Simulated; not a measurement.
Entries from a set of simulations; values are calculated unless marked as measured.

```json
{"subject": "1T-CrSSe monolayer in a perpendicular field", "lattice_ang": [[3.325, 0.0, -0.0], [-1.6625, 2.8795, 0.0], [0.0, 0.0, 20.8799]], "atoms": [["Se", 0.6667, 0.3333, 0.431], ["Cr", 0.0, 0.0, 0.5084], ["S", 0.3333, 0.6667, 0.569]], "method": "plane-wave DFT, PBE-D4, built-in PAW (and 2 further levels or steps)", "program": "unnamed code", "settings_of_one_run": "cutoff 420 eV, 18×18×1 k-mesh, smearing width 0.05 eV, collinear spin, 1 layers, stack 1T-CrSSe monolayer, PAW set soft 2, starting moments -0.17 2.16 -0.09 μB", "cost": "11 runs, 2.8 min in all on 4 threads of Intel Xeon Platinum 8488C (Sapphire Rapids), shared host (the runs of this entry)", "notes": "The run is spin-polarised, with a total moment of 2.15 μB a cell (absolute 2.85). The program’s warnings: xc potential rough in thin density. There is no gap over 0.03 eV, with or without the field. For an open d or f shell that can be the fault of a semilocal functional without a Hubbard term. Spin-orbit coupling is left out.", "results": {"gap_without_field": "none", "work_function_upper_face": "5.68 eV", "step_between_the_vacuum_levels": "0.244 eV", "equivalent_conductor_thickness_atoms_held": "5.04 Å", "equivalent_conductor_thickness_atoms_relaxed": "5.07 Å"}}
```

[Logs are printed without paths, hosts, clocks, repeated set-up lines and the standing remarks that a program may print on its own settings, such as how far it seeks lower states.]

[Hosts, paths, dates, database ids (printed as entryN), source tags and the programs' standing remarks are cut or masked in the printed files.]

[Maps of the electrostatic potential energy from the program leave out the sawtooth potential of an applied field or a dipole correction, so their vacuum need not be flat; planar profiles and work functions include it.]
